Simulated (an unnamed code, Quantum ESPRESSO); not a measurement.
# black arsenene, 1 layer: the gap on the mesh at a withheld member of a series

Method. Quantum ESPRESSO 7.5, PBE, SG15 norm-conserving. Cell and atoms are relaxed under PBE (GBRV files) and held. Screened hybrids with norm-conserving files, screening 0.106 per bohr, fixed occupations, a 6×8×1 mesh with exchange on 3×4×1 q points. Levels count from the potential in the middle of the vacuum. The series steps the share of short-range exact exchange (0.25 is HSE06, 0 is PBE).

| share of short-range exact exchange | gap on the mesh (eV) |
| --- | --- |
| 0 | 0.876 |
| 0.1 | 1.083 |
| 0.15 | 1.192 |
| 0.25 | 1.416 |
| 0.3 | 1.533 |
| 0.4 | 1.774 |

To predict: What is the gap on the mesh at 0.2?

**Fit.** The rows at 0.15 and 0.25 give a slope of (1.416 − (1.192))/(0.25 − (0.15)) = 2.24, so a straight line gives 1.304 eV. A parabola through these and the row at 0.1 gives 1.303 eV.

**The withheld run.** 1.303 eV. The line misses by +0.001 and the parabola by 0.000 eV. Both misses are under 5 % of the step from the nearer row.

Caveats: Gaps are those of the mesh; no spin-orbit coupling; the q mesh was not tested; the geometry stays that of PBE.

Measured cost of this study's runs, whether or not they are used above (As, 4 atoms), all on 4 MPI ranks of Intel Xeon Platinum 8259CL at 2.50GHz (Skylake/Cascade Lake), shared host:

| program | run | level | k-mesh | cutoff | runs | wall time |
| --- | --- | --- | --- | --- | --- | --- |
| Quantum ESPRESSO's pw.x | SCF | PBE | 6×8×1 | 60 Ry | 1 | 24 s |
| Quantum ESPRESSO's pp.x | post-processing | PBE | – | – | 1 | 1.8 s |
| Quantum ESPRESSO's pw.x | SCF | screened hybrid | 6×8×1 | 60 Ry | 5 | 2.1 to 5.7 min each |
| Quantum ESPRESSO's pp.x | post-processing | screened hybrid | – | – | 5 | 1.7 to 2 s each |
| Quantum ESPRESSO's pw.x | SCF | HSE06 | 6×8×1 | 60 Ry | 1 | 4.4 min |
| Quantum ESPRESSO's pp.x | post-processing | HSE06 | – | – | 1 | 1.9 s |

Each time is that of one step. Some steps read the files of earlier runs, which need not all be listed here.
